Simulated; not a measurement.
## One crystal, many levels of theory: Ti2CO2/Ti2CO2 (MXene bilayer)

Wanted: a ladder of band gaps for Ti2CO2/Ti2CO2 (MXene bilayer), from density functionals to G0W0.

Main program and level: unnamed code; density functionals, hybrids and G0W0, plane waves, PAW.

## (1) The starting structure

The cell holds 10 atoms: 2 C, 4 Ti and 4 O. Its edges and angles: a = 2.985 Å, b = 2.985 Å, c = 45.500 Å, α = 90.0°, β = 90.0°, γ = 120.0°. Regions: layer 1 (Ti2CO2), 5 atoms (1 C, 2 Ti and 2 O); layer 2 (Ti2CO2), 5 atoms (1 C, 2 Ti and 2 O). Vacuum lies along c.

The structure was relaxed with PBEsol-D3(BJ). At the settings of the band run the largest force is still 0.10 eV/Å. The runs that relaxed it are not among those shown. The Coulomb interaction is cut off across the vacuum.

The logs state that the PAW files were generated under PBE.

## (2) PBEsol on the 9×9×1 mesh

Levels along a band path and on the mesh show where this functional puts the band edges.

This step: DFT, PBEsol, plane waves, PAW; PAW set soft_1.

Contents of input.yaml:

```yaml
crystal:
  lattice:
    - [2.9853103339, 0.0, 0.0]
    - [-1.4926551669, 2.5853545873, 0.0]
    - [0.0, 0.0, 45.5]
  atoms:
    - { symbol: C, position: [0.0, 0.0, 0.425971892] }
    - { symbol: Ti, position: [0.3333333333, 0.6666666667, 0.4543806362] }
    - { symbol: Ti, position: [0.6666666667, 0.3333333333, 0.3975927658] }
    - { symbol: O, position: [0.6666666667, 0.3333333333, 0.4740695029] }
    - { symbol: O, position: [0.3333333333, 0.6666666667, 0.3776272809] }
    - { symbol: C, position: [0.6666666667, 0.3333333333, 0.5740211048] }
    - { symbol: Ti, position: [0.3333333333, 0.6666666667, 0.6024019226] }
    - { symbol: Ti, position: [0.0, 0.0, 0.5456576763] }
    - { symbol: O, position: [0.0, 0.0, 0.6223727191] }
    - { symbol: O, position: [0.3333333333, 0.6666666667, 0.5258329942] }
  periodic: [true, true, false]
kpoints:
  mp_grid: { grid: [9, 9, 1] }
  band_path:
    path:
      - [0, 0, 0]
      - [0.5, 0, 0]
      - [0.3333333333333, 0.3333333333333, 0]
      - [0, 0, 0]
    npoints: 10
hamiltonian:
  xc: pbesol
  pseudopotentials: { kind: paw, paw: { folder: soft_1 }, xc_functional: pbe }
scf:
  occupations: { method: fermi_dirac, width: 0.02 }
  n_extra_bands: 7
output:
  eigenvalues: true
  forces: true
  stress: true
  write_density: true
  write_potential: true
  elf: true
  volumetric_format: npy
```

On the command line:

```bash
> dft run input.yaml --threads 4 --pin off --max-ram 17510MiB --backend cpu --events-out ev --progress --plain --runs-dir out
```

Numbers of over 12 decimals in the logs are rounded to 6 here.

The log of the run:

```text
scf.n_extra_bands = 7 over 40 filled bands (N_el = 80.0): the run solves 47 bands
Engine: dft, aarch64-unknown-linux-gnu
Pseudopotentials: kind: paw
Pseudopotential: C, paw, valence charge 4, recommended cutoff 420 eV (normal), soft_1/C.paw
Pseudopotential: Ti, paw, valence charge 12, recommended cutoff 420 eV (normal), soft_1/Ti.paw
Pseudopotential: O, paw, valence charge 6, recommended cutoff 420 eV (normal), soft_1/O.paw
Functional definition: PBEsol
  exchange = pbesol_x
  correlation = pbesol_c
Crystal: 10 atoms, lattice volume = 351.173 Å³
Basis set: ecut = 420 eV, 6669 PW (Γ), exchange–correlation on 40×40×640 points (8 copies of the dense FFT grid, shifted against one another)
Bands: 47, of which v1, the nominal top of the filled ones, is band 40 counted from 1 (39 counted from 0)
Symmetry: 6 space group operations
Space group: P3m1 (ITA 156), of the structure as read, at distance tolerance 7.1e-5 Å
k-points: 12 of 81 (time reversal used)
Non-local potential: C, projectors of the file, l = 0: 2, l = 1: 2, l = 2: 1
Non-local potential: Ti, projectors of the file, l = 0: 3, l = 1: 2, l = 2: 3, l = 3: 1
Non-local potential: O, projectors of the file, l = 0: 2, l = 1: 2, l = 2: 1
PAW form: soft (Blöchl's): semilocal exchange-correlation on the pseudo side does not see the compensation charge
PAW frozen core: C, regenerated for the run's functional, and the local potential with it (the file was generated under x = pbe(κ = 0.804, μ = 0.219515), c = pbe(β = 0.066725))
PAW frozen core: Ti, regenerated for the run's functional, and the local potential with it (the file was generated under x = pbe(κ = 0.804, μ = 0.219515), c = pbe(β = 0.066725))
PAW frozen core: O, regenerated for the run's functional, and the local potential with it (the file was generated under x = pbe(κ = 0.804, μ = 0.219515), c = pbe(β = 0.066725))
PAW one-centre angular grid: C, 110 points (default); XC on 64 Gauss nodes
PAW one-centre angular grid: Ti, 590 points (default); XC on 64 Gauss nodes
PAW one-centre angular grid: O, 110 points (default); XC on 64 Gauss nodes
Initial density: superposition of atomic densities (neutral atoms: chi_scale 0, normalization atom)
Initial wavefunctions: pseudopotential atomic-orbital guess
Functional: x = pbesol(κ = 0.804, μ = 0.123457), c = pbesol(β = 0.046)
SCF iter   1: F=—  HF=-12656.600571 eV  |F-HF|=—  |Δ(HF+E_count)|=         —  Δρ=1.16e-1  dr2=5.61e1  ethr=3.10e-3  ⟨swp⟩=9.6  Hψ=3417  notcnv=0
preconditioner: auto → Resta (q_TF=auto, 2.132 Å⁻¹)  ε∞=2.6  [insulator: Δε(μ)=2.719 eV  Ē_g=10.901 eV  σ=0.020 eV  W_gap=1.00  n_scr=30 (ndim 8)  ℏωp=13.7 eV  f_vac=0.684  D(μ)=0.00/eV (n_scr^D=0)  ε∞_Penn≈2.6  vacuum switching on, ρ_ref=8.6e-3 e/Å³]
SCF iter   2: F=—  HF=-12648.340261 eV  |F-HF|=—  |Δ(HF+E_count)|=    8.26e0  Δρ=1.01e-1  dr2=3.70e1  ethr=3.10e-3  ⟨swp⟩=6.8  Hψ=2040  notcnv=0  defer=22
preconditioner: auto → LDOS  [insulator: Δε(μ)=0.049 eV  Ē_g=7.399 eV  σ=0.020 eV  W_gap=0.53  n_scr=30 (ndim 8)  ℏωp=13.7 eV  f_vac=0.687  D(μ)=2.82/eV (n_scr^D=16)  ε∞_Penn≈4.4  β→1.0]
SCF iter   3: F=—  HF=-12643.677240 eV  |F-HF|=—  |Δ(HF+E_count)|=    4.66e0  Δρ=2.21e-2  dr2=2.04e0  ethr=3.10e-3  ⟨swp⟩=4.8  Hψ=1669  notcnv=0  defer=10
SCF iter   4: F=—  HF=-12643.277464 eV  |F-HF|=—  |Δ(HF+E_count)|=   4.00e-1  Δρ=5.81e-3  dr2=1.93e-1  ethr=2.55e-3  ⟨swp⟩=3.9  Hψ=1215  notcnv=0  defer=14
SCF iter   5: F=—  HF=-12643.285431 eV  |F-HF|=—  |Δ(HF+E_count)|=   7.97e-3  Δρ=5.87e-3  dr2=1.58e-1  ethr=2.41e-4  ⟨swp⟩=4.5  Hψ=1497  notcnv=0  defer=17
SCF iter   6: F=—  HF=-12643.261934 eV  |F-HF|=—  |Δ(HF+E_count)|=   2.35e-2  Δρ=2.58e-3  dr2=2.66e-2  ethr=1.98e-4  ⟨swp⟩=3.8  Hψ=1044  notcnv=0  defer=14
SCF iter   7: F=—  HF=-12643.257390 eV  |F-HF|=—  |Δ(HF+E_count)|=   4.54e-3  Δρ=8.40e-4  dr2=4.15e-3  ethr=3.32e-5  ⟨swp⟩=5.0  Hψ=1398  notcnv=0  defer=12
SCF iter   8: F=—  HF=-12643.256762 eV  |F-HF|=—  |Δ(HF+E_count)|=   6.29e-4  Δρ=1.74e-4  dr2=1.23e-4  ethr=5.18e-6  ⟨swp⟩=3.2  Hψ=1132  notcnv=0  defer=12
SCF iter   9: F=—  HF=-12643.256756 eV  |F-HF|=—  |Δ(HF+E_count)|=   5.73e-6  Δρ=8.61e-5  dr2=3.49e-5  ethr=1.54e-7  ⟨swp⟩=3.2  Hψ=1230  notcnv=0  defer=12
SCF iter  10: F=—  HF=-12643.256868 eV  |F-HF|=—  |Δ(HF+E_count)|=   1.12e-4  Δρ=7.07e-5  dr2=3.21e-5  ethr=4.36e-8  ⟨swp⟩=2.8  Hψ=1167  notcnv=0  defer=12
SCF iter  11: F=—  HF=-12643.256864 eV  |F-HF|=—  |Δ(HF+E_count)|=   4.02e-6  Δρ=1.84e-5  dr2=5.39e-6  ethr=4.02e-8  ⟨swp⟩=2.6  Hψ=926  notcnv=0  defer=12
SCF iter  12: F=—  HF=-12643.256864 eV  |F-HF|=—  |Δ(HF+E_count)|=   6.06e-8  Δρ=1.02e-5  dr2=2.71e-6  ethr=6.74e-9  ⟨swp⟩=3.2  Hψ=1201  notcnv=0  defer=12
SCF iter  13: F=—  HF=-12643.256863 eV  |F-HF|=—  |Δ(HF+E_count)|=   3.57e-7  Δρ=6.88e-6  dr2=8.72e-7  ethr=3.38e-9  ⟨swp⟩=2.4  Hψ=800  notcnv=0  defer=12
SCF iter  14: F=—  HF=-12643.256863 eV  |F-HF|=—  |Δ(HF+E_count)|=   2.54e-8  Δρ=3.46e-6  dr2=1.24e-7  ethr=1.09e-9  ⟨swp⟩=2.4  Hψ=737  notcnv=0  defer=12
SCF iter  15: F=-12643.256863 eV  HF=-12643.256863 eV  |F-HF|=3.11e-8  |Δ(HF+E_count)|=   1.98e-7  Δρ=1.67e-6  dr2=1.06e-8  ethr=1.25e-10  ⟨swp⟩=27.8  Hψ=6155  notcnv=0
SCF 1 converged in 15 iterations: F = -12643.256863 eV  dr2 = 1.06e-8
[...]
NSCF: frozen V_eff on 31 k-points
WARN: The output density's exchange-correlation potential varies sharply where the density is thin. Do not read a vacuum level from v_tot or v_xc, or from such a field of the output density. On a cell that repeats whose density bears no net charge and no dipole along the vacuum's axis use v_es (v_loc + v_h of the components); under efield.dipole_correction with no amplitude use v_es + v_field, which holds any externa [...]
SCF converged after 15 iterations
Free energy (F): -12643.256863 eV
Harris-Foulkes:  -12643.256863 eV  (|F-HF|=3.11e-8)
Internal energy: -12643.256437 eV  (E = F + TS)
E sigma→0 (E₀):  -12643.256650 eV
Entropy (-TS):   -0.000427 eV (-0.043 meV/atom)
Fermi energy:    -5.702283 eV
--- Per-component energies (eV) ---
  E_band       = -2071.695646
  E_kinetic    = 1968.107547
  E_local      = -535227.093325  (includes V_loc(G=0)·N_el)
  E_nonlocal   = 496.964393
  E_hartree    = 266313.876358
  E_xc         = -842.948149
  E_vxc        = -1066.076546  (∫ρ·V_xc dr)
  E_paw        = -4881.673732  (= ΣΔE_a)
  E_vpaw       = -871.345661  (= ΣTr[D̂ρ^β])
  E_aug_tail   = 0.002876  (compensation charges beyond the density's cutoff)
  E_ewald      = 259528.766705
  E_core_change = 0.740891  (= ΣΔE_core)
  E_smearing   = -0.000427  (= −TS)
  E_closure    = -0.000000  (closes the sum)
  Σ components = -12643.256863   (vs F -12643.256863, Δ=0.00e0)
--- Forces (eV/Å), atoms counted from 1 ---
  atom   1  C     -0.00000000     0.00000000    -0.01835625
  atom   2  Ti     0.00000000     0.00000000    -0.05616003
  atom   3  Ti    -0.00000000    -0.00000000    -0.09626139
  atom   4  O      0.00000000     0.00000000    -0.00152964
  atom   5  O     -0.00000000     0.00000000    -0.02920037
  atom   6  C     -0.00000000    -0.00000000     0.01820965
  atom   7  Ti    -0.00000000    -0.00000000     0.09615113
  atom   8  Ti     0.00000000     0.00000000     0.05655027
  atom   9  O     -0.00000000    -0.00000000     0.02923562
  atom  10  O      0.00000000     0.00000000     0.00136628
  max |Σ_I F_I| component: 5.26e-6 eV/Å
--- 2D stress c σ (N/m, compression-positive) ---
        4.918528      -0.000000       0.000000
       -0.000000       4.918528       0.000000
        0.000000       0.000000       0.000000
  P = ½ c Tr σ = 4.9185 N/m
--- Band table (eV; the first three rows and the last of 12) ---
  k-point 0: bands = [... 36 lower, -5.8961, -5.8961, -5.7625, -5.7625, -5.2519, -5.2519, -5.1299, -5.1299, ... 3 higher]
  k-point 1: bands = [... 36 lower, -6.9178, -6.6565, -6.6083, -6.4783, -5.0980, -4.9738, -4.6281, -4.5014, ... 3 higher]
  k-point 2: bands = [... 36 lower, -7.2722, -7.1912, -7.1451, -7.0434, -5.2973, -5.1641, -4.4416, -4.3204, ... 3 higher]
  k-point 11: bands = [... 36 lower, -8.8671, -8.8428, -8.7140, -8.6802, -4.6985, -4.5843, -4.2647, -4.2399, ... 3 higher]
```

Run time: 21 s. Hardware: 4 threads of Arm Neoverse V1, shared host; peak memory 0.96 GiB.

This step gave:

```yaml
filled_bands: 40
gap: 0.1257 eV
valence_top_at: Γ
conduction_bottom_at: M
least_direct_gap: 0.5107 eV
cell_height: 45.5 Å
thickness_between_outer_atoms: 11.14 Å
ionisation_potential_top_face: 5.703 eV
electron_affinity_top_face: 5.577 eV
```

Over mesh and path the gap is 0.126 eV, from k = Γ to k = (0.500, 0.000, 0.000). The least direct gap found is 0.511 eV, at k = Γ. The program's warnings for this run: xc potential rough in thin density.

## (3) PBEsol+SOC on the 9×9×1 mesh

This run has two-component orbitals with spin-orbit coupling.

This step: DFT, PBEsol with spin-orbit coupling, plane waves, PAW; PAW set soft_1.

input.yaml, as its differences from that of step 2:

```diff
@@ -20,14 +20,13 @@
   band_path:
-    path:
-      - [0, 0, 0]
-      - [0.5, 0, 0]
-      - [0.3333333333333, 0.3333333333333, 0]
-      - [0, 0, 0]
-    npoints: 10
+    path: [[0.0, 0.0, 0.0], [0.5, 0.0, 0.0], [0.3333333333, 0.3333333333, 0.0]]
+    npoints: 1
 hamiltonian:
   xc: pbesol
-  pseudopotentials: { kind: paw, paw: { folder: soft_1 }, xc_functional: pbe }
+  pseudopotentials: { kind: paw_fr, paw: { folder: soft_1 }, xc_functional: pbe }
 scf:
   occupations: { method: fermi_dirac, width: 0.02 }
-  n_extra_bands: 7
+  n_extra_bands: 14
+magnetization:
+  noncollinear: true
+  spin_orbit: true
 output:
```

The log of the run:

```text
[...]
non-collinear run that drives no moment, with spin-orbit: no starting moment large enough to seed its density (crystal.atoms[].spin), no starting occupations that ask for one, no magnetisation constraint and no magnetic field, so the semilocal B_xc is pinned to zero
Crystal: 10 atoms, lattice volume = 351.173 Å³
Basis set: ecut = 420 eV, 6669 PW (Γ), exchange–correlation on 40×40×640 points (8 copies of the dense FFT grid, shifted against one another)
Bands: 94, of which v1, the nominal top of the filled ones, is band 80 counted from 1 (79 counted from 0)
Symmetry: 6 space group operations + 6 with time reversal
[...]
k-points: 12 of 81 (time reversal used)
Projection manifold: j_resolved (fully-relativistic pseudo-atomic orbitals)
[...]
atom   6  C     -0.00000000    -0.00000000     0.01794938
  atom   7  Ti    -0.00000000    -0.00000000     0.09602399
  atom   8  Ti     0.00000000     0.00000000     0.05710187
  atom   9  O     -0.00000000     0.00000000     0.02923455
  atom  10  O      0.00000000     0.00000000     0.00115254
  max |Σ_I F_I| component: 2.95e-5 eV/Å
--- 2D stress c σ (N/m, compression-positive) ---
        4.915525      -0.000000       0.000000
       -0.000000       4.915525       0.000000
        0.000000       0.000000       0.000000
  P = ½ c Tr σ = 4.9155 N/m
--- Band table (eV; the first three rows and the last of 12) ---
  k-point 0: bands = [... 76 lower, -5.7721, -5.7721, -5.7542, -5.7542, -5.2526, -5.2526, -5.2506, -5.2506, ... 10 higher]
  k-point 1: bands = [... 76 lower, -6.6078, -6.6076, -6.4787, -6.4786, -5.0979, -5.0975, -4.9746, -4.9742, ... 10 higher]
  k-point 2: bands = [... 76 lower, -7.1461, -7.1459, -7.0434, -7.0434, -5.2970, -5.2970, -5.1646, -5.1646, ... 10 higher]
  k-point 11: bands = [... 76 lower, -8.7155, -8.7132, -8.6820, -8.6789, -4.6983, -4.6980, -4.5850, -4.5845, ... 10 higher]
[key lines of the parts left out:]
SCF converged after 16 iterations
Magnetization: |M| = 0.0000 μB,  M = (+0.0000, +0.0000, +0.0000) μB
Free energy (F): -12643.532228 eV
Fermi energy:    -5.701555 eV
```

Run time: 2 min. Hardware: 4 threads; peak memory 3 GiB; 7.6 min of CPU time.

This step gave:

- gap: 0.1178 eV
- valence top at: Γ
- conduction bottom at: M
- least direct gap: 0.5017 eV
- cell height: 45.5 Å
- thickness between outer atoms: 11.14 Å
- ionisation potential (top face): 5.695 eV
- electron affinity (top face): 5.577 eV

Over mesh and listed points the gap is 0.118 eV, from k = Γ to k = (0.500, 0.000, 0.000). The least direct gap found is 0.502 eV, at k = Γ. PBEsol+SOC against PBEsol: 0.118 − 0.126 = −0.008 eV, with the same mesh, set of files (read in its fully relativistic form for the spin-orbit run) and cutoff, and both edges at the same k points. The spin-orbit run sees mesh and listed points alone, so its gap is an upper bound: the coupling can move an edge off these points, the more so as this crystal has no centre of inversion, and the change over the zone, its sign included where it is small, is not known. The program's warnings for this run: xc potential rough in thin density.

## (4) HSE06 on the 6×6×1 mesh

HSE06 mixes in a quarter of exact exchange at short range.

This step: DFT, HSE06, plane waves, PAW; PAW set soft_1.

input.yaml, as its differences from that of step 3:

```diff
@@ -18,3 +18,3 @@
 kpoints:
-  mp_grid: { grid: [9, 9, 1] }
+  mp_grid: { grid: [6, 6, 1] }
   band_path:
@@ -23,17 +23,8 @@
 hamiltonian:
-  xc: pbesol
-  pseudopotentials: { kind: paw_fr, paw: { folder: soft_1 }, xc_functional: pbe }
+  xc: hse06
+  pseudopotentials: { kind: paw, paw: { folder: soft_1 } }
 scf:
-  occupations: { method: fermi_dirac, width: 0.02 }
-  n_extra_bands: 14
-magnetization:
-  noncollinear: true
-  spin_orbit: true
+  occupations: { method: fixed }
+  n_extra_bands: 7
 output:
   eigenvalues: true
-  forces: true
-  stress: true
-  write_density: true
-  write_potential: true
-  elf: true
-  volumetric_format: npy
```

The log of the run:

```text
[...]
davidson cushion auto → on  (no smearing: the cushion is to keep the highest requested band from converging to the state above it; pin scf.eigensolver.cushion to override)
Crystal: 10 atoms, lattice volume = 351.173 Å³
Basis set: ecut = 420 eV, 6669 PW (Γ)
Bands: 47, of which v1, the nominal top of the filled ones, is band 40 counted from 1 (39 counted from 0)
Symmetry: 6 space group operations
[...]
k-points: 7 of 36 (time reversal used)
[...]
k-point 0: bands = [... 36 lower, -6.4468, -6.4468, -6.2372, -6.2372, -4.9199, -4.9199, -4.7239, -4.7239, ... 3 higher]
  k-point 1: bands = [... 36 lower, -7.7134, -7.5638, -7.4901, -7.3587, -4.8934, -4.6922, -4.0478, -3.8497, ... 3 higher]
  k-point 2: bands = [... 36 lower, -8.6390, -8.4375, -8.2488, -8.0468, -5.2307, -5.0178, -3.6129, -3.5605, ... 3 higher]
  k-point 6: bands = [... 36 lower, -9.9233, -9.9131, -9.7134, -9.6866, -4.2413, -4.0534, -3.7119, -3.6893, ... 3 higher]
  the weakly bound empty levels are not read free of the cell's end (exact_exchange)
[key lines of the parts left out:]
Free energy (F): -12778.345449 eV
Fermi energy:    -6.237154 eV
```

Wall time 3 min (4 threads); peak memory 5 GiB; 11 min of CPU time.

This step gave:

```
gap                             : 0.8189 eV
valence top at                  : Γ
conduction bottom at            : M
least direct gap                : 1.317 eV
ionisation potential (top face) : 6.137 eV
electron affinity (top face)    : 5.318 eV
exact-exchange fraction         : 0.25
```

Over mesh and listed points the gap is 0.819 eV, from k = Γ to k = (0.500, 0.000, 0.000). The least direct gap found is 1.317 eV, at k = Γ. HSE06 against PBEsol: 0.819 − 0.126 = +0.693 eV. The runs also differ in mesh (9×9×1 and 6×6×1) and occupations, so how much of this comes from the functional alone is not known. The program's warnings for this run: metallic iterate.

## (5) G0W0@PBEsol, 6×6×1 mesh, 325 empty bands, screening to 55 eV, PAW set soft_1 files

G0W0 replaces the xc potential by a self-energy built once from the orbitals of the start. Levels are corrected in the window of bands that the input names, at points of the mesh.

This step: G0W0 on PBEsol, plane waves, PAW; PAW set soft_1.

input.yaml, as its differences from that of step 4:

```diff
@@ -19,12 +19,13 @@
   mp_grid: { grid: [6, 6, 1] }
-  band_path:
-    path: [[0.0, 0.0, 0.0], [0.5, 0.0, 0.0], [0.3333333333, 0.3333333333, 0.0]]
-    npoints: 1
 hamiltonian:
-  xc: hse06
-  pseudopotentials: { kind: paw, paw: { folder: soft_1 } }
+  xc: pbesol
+  pseudopotentials: { kind: paw, paw: { folder: soft_1 }, xc_functional: pbe }
 scf:
   occupations: { method: fixed }
-  n_extra_bands: 7
-output:
-  eigenvalues: true
+  convergence: { dr2_threshold: 1.0e-10 }
+gw:
+  n_empty_bands: 325
+  ecut_chi: 55.0
+  qp_bands: [v3, c3]
+  qp_kpoints: band_edges
+  screening: { model: contour_deformation }
```

The log of the run:

```text
[...]
Crystal: 10 atoms, lattice volume = 351.173 Å³
Basis set: ecut = 420 eV, 6669 PW (Γ)
Bands: 50, of which v1, the nominal top of the filled ones, is band 40 counted from 1 (39 counted from 0)
Symmetry: 6 space group operations
[...]
k-points: 7 of 36 (time reversal used)
[...]
6    39     -8.6736   -22.5681     3.8892   -18.9766  0.6273    -8.3842    -8.3758  root
     6    40     -8.6461   -22.8270     3.9335   -19.1793  0.6254    -8.3681    -8.3603  root
     6    41     -4.7257   -13.8805    -6.4241   -21.7961  0.6274    -3.4070    -3.2342  root ?
     6    42     -4.5466   -13.8812    -6.4184   -21.7929  0.6277    -3.2254    -3.0532  root ?
     6    43     -4.2927   -13.2067    -7.1603   -21.8655  0.6190    -2.9626    -2.7942  root ?
[key lines of the parts left out:]
SCF converged after 22 iterations
Free energy (F): -12643.208211 eV
Fermi energy:    -5.710948 eV
```

Wall time 5.2 min (4 threads); peak memory 3.5 GiB.

This step gave:

```
bands summed                                    : 365
plane waves in the screening matrix             : 313
G0W0 gap over the corrected points              : 0.8631 eV
k of the valence top                            : 0, 0, 0
k of the conduction bottom                      : 0, -0.5, 0
starting gap on the mesh                        : 0.04814 eV
Z at the valence top                            : 0.6612
Z at the conduction bottom                      : 0.6480
least direct G0W0 gap over the corrected points : 1.398 eV
```

Over 5 of 7 irreducible mesh points the G0W0 gap is 0.863 eV, from k = Γ to k = (0.000, -0.500, 0.000). The PBEsol gap of this run on the mesh is 0.048 eV. So narrow a start can be a gap between bands that have crossed; their order was not checked, and G0W0 on such a start is not to be relied on at the edges. The two states that bound the G0W0 gap lie that far apart at the start, so the correction of the gap is 0.863 − 0.048 = +0.815 eV. The program's warnings for this run: metallic iterate. The program marks 15 of the 30 corrected levels as in doubt (energies apart, Σc rises), among them the conduction bottom.

[end of part 1 of 2]

[Paths, hosts, dates, memory and timing lines, banners, echoed tables and standing remarks are left out of the program output.]

[Logs are printed without paths, hosts, clocks, repeated set-up lines and the standing remarks that a program may print on its own settings, such as how far it seeks lower states.]

[Runs of the session that timed out or met a known fault of the program may be left out.]

[Cells called generated may have been cut or substituted from an entry of the Crystallography Open Database or the Materials Project.]

[Hosts, paths, dates, database ids (printed as entryN), source tags and the programs' standing remarks are cut or masked in the printed files.]
